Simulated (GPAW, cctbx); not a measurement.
# By hand: from a DFT structure factor to an extinction distance in BAs

BAs, F-43m (no. 216), a = 4.8148 Å, b = 4.8148 Å, c = 4.8148 Å, α = 90.00°, β = 90.00°, γ = 90.00°.

```
atom  mult.    x    y    z
 As1      4  1/4  3/4  3/4
  B1      4    0    0    0
```

The structure was built from the zinc-blende structure type, with a starting volume within about 10 % of a database entry's, and then relaxed; it need not be the stable form.

A DFT run (GPAW, PBE, 550 eV, 7×7×7 k-points, Fermi–Dirac width 0.05 eV) gives the static X-ray structure factor of 020 as 92.693 e for the conventional cell; superposed free atoms give 93.238 e. **Problem.** Find the Fourier component V of the crystal potential and the two-beam extinction distance at 120 kV in both cases, then the holographic phase shift per nanometre.

## 1. Geometry

The cell volume is Ω = 111.62 Å³ and d(020) = 2.4074 Å, so g = 1/d = 0.4154 Å⁻¹.

## 2. The nuclei

Electrons feel nuclei as well as electrons, so the nuclear charges are summed with the same phases.

Phase sums Σ exp(2πi h·x), turned so that the total is real and positive: As +4.000, B -4.000. Then F_Z = 33 × (+4.000) + 5 × (-4.000) = 112.00 e. The electron term has the same sign for this reflection.

## 3. Mott–Bethe

Poisson's equation, term by term, gives V = (e/4πε₀)(F_Z − F)/(πΩg²), with e/4πε₀ = 14.3996 V Å.

The prefactor is 14.3996 × 2.4074²/(π × 111.62) = 0.23800 V per electron. Free atoms: (112.00 − 93.238) × 0.23800 = 4.465 V. Crystal: (112.00 − 92.693) × 0.23800 = 4.595 V. F changes by -0.58 % and V by +2.9 %: the same 0.55 e is measured against F_Z − F = 18.8 e in place of F = 93.2 e.

## 4. Extinction distance

In the two-beam case ξ = 1/(λU) with U = 2γm₀eV/h², that is ξ = 150.41 V Å²/(γλV).

At 120 kV, λ = 0.03349 Å and γ = 1.2348. Free atoms: ξ = 814 Å. Crystal: ξ = 791 Å. The thickness fringes go as sin²(πt/ξ), so the two patterns slip by a quarter of a period when t|1/ξ₁ − 1/ξ₀| = 1/4, at t ≈ 701 nm. Thermal motion, absorption and many-beam coupling, left out here, change a real pattern.

## 5. Phase shift

A slab run (normal [001], unrelaxed) gives a mean inner potential of 16.96 V; free atoms give 17.55 V. The phase shift is φ = C_E V₀ t, with C_E = (2π/λE)(E + m₀c²)/(E + 2m₀c²).

C_E = 8.638 × 10⁻³ rad/(V nm). The shift is 0.1465 rad/nm in the crystal and 0.1516 rad/nm for free atoms. A sample 50 nm thick gives φ = 7.32 rad; read with the free-atom value it would seem 48.3 nm thick.

## 6. Answer

V(020) is 4.59 V against 4.47 V, and ξ is 791 against 814 Å. The phase shift is 0.146 rad/nm, and free atoms would misjudge a thickness by -3 %. Limits: static atoms, two beams.

Measured cost of this study's runs, whether or not they are used above (BAs), on shared hosts:

| program | run | level | atoms | k-mesh | cutoff | hardware | wall time |
| --- | --- | --- | --- | --- | --- | --- | --- |
| GPAW | relaxation | PBE | 2 | 5×5×5 | 670 eV | 4 MPI ranks of Arm Neoverse V2 | 6 s |
| GPAW | SCF and density | PBE | 2 | 7×7×7 | 550 eV | 4 MPI ranks of Arm Neoverse V2 | 3.5 s |
| cctbx | structure factors | – | – | – | – | 1 thread of Arm Neoverse V2 | 0.26 s |
| GPAW | slab of the crystal | PBE | – | 4×4×1 | 550 eV | 4 MPI ranks of Arm Neoverse V2 | 60 s |

Each time is that of one step. Some steps read the files of earlier runs, which need not all be listed here.

[Outputs are excerpts: Python notices, other lines and further rows are left out; steps that failed or that the build refused (PBEsol, TPSS) are not shown.]

[Logs are printed without paths, hosts, clocks, repeated set-up lines and the standing remarks that a program may print on its own settings, such as how far it seeks lower states.]
